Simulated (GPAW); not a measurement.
Records of electronic-structure calculations.

```xyz
3
Lattice="3.406 0.000 0.000 -1.703 2.949 0.000 0.000 0.000 21.418" Properties=species:S:1:pos:R:3 subject="Work function of 2H-ZrCl2 monolayer at several levels" method="GPAW, PAW setups; slab in vacuum (and 2 further levels or steps)" program="GPAW 26.7.0" settings_of_one_run="mode pw, cutoff 400 eV, PBE, k mesh (9, 9), fermi-dirac smearing, smearing width 0.05 eV, nbands 160, dipole on, probe 6.8 Å, vac 9 Å" cost="10 runs, 9.5 min in all on 1 thread of Arm Neoverse V1, shared host (the runs of this entry)" notes="Work functions of a gapped slab move with the place of the Fermi level in the gap; over the runs without a planted fault the highest filled level on the mesh lies 3.93 (revPBE) to 4.48 eV (vdW-DF2) under the upper vacuum level. The layer’s cell and atoms come from the relaxation; spin-orbit coupling and temperature are left out." work_function_upper_and_lower_face_fermi_level_placed_in_the_gap_by_the_smearing="3.555 and 3.562 eV" ionisation_energy_from_the_upper_face_highest_filled_level_on_the_mesh="4.03 eV" electron_affinity_from_the_upper_face_lowest_empty_kohn_sham_level_on_the_mesh="3.02 eV" dipole_along_the_normal="4.0e-4 e Å"
Cl    0.000    1.966    9.000
Zr    0.000    0.000   10.709
Cl    0.000    1.966   12.418
```

[Logs are printed without paths, hosts, clocks, repeated set-up lines and the standing remarks that a program may print on its own settings, such as how far it seeks lower states.]

[Hosts, paths, dates, database ids (printed as entryN), source tags and the programs' standing remarks are cut or masked in the printed files.]
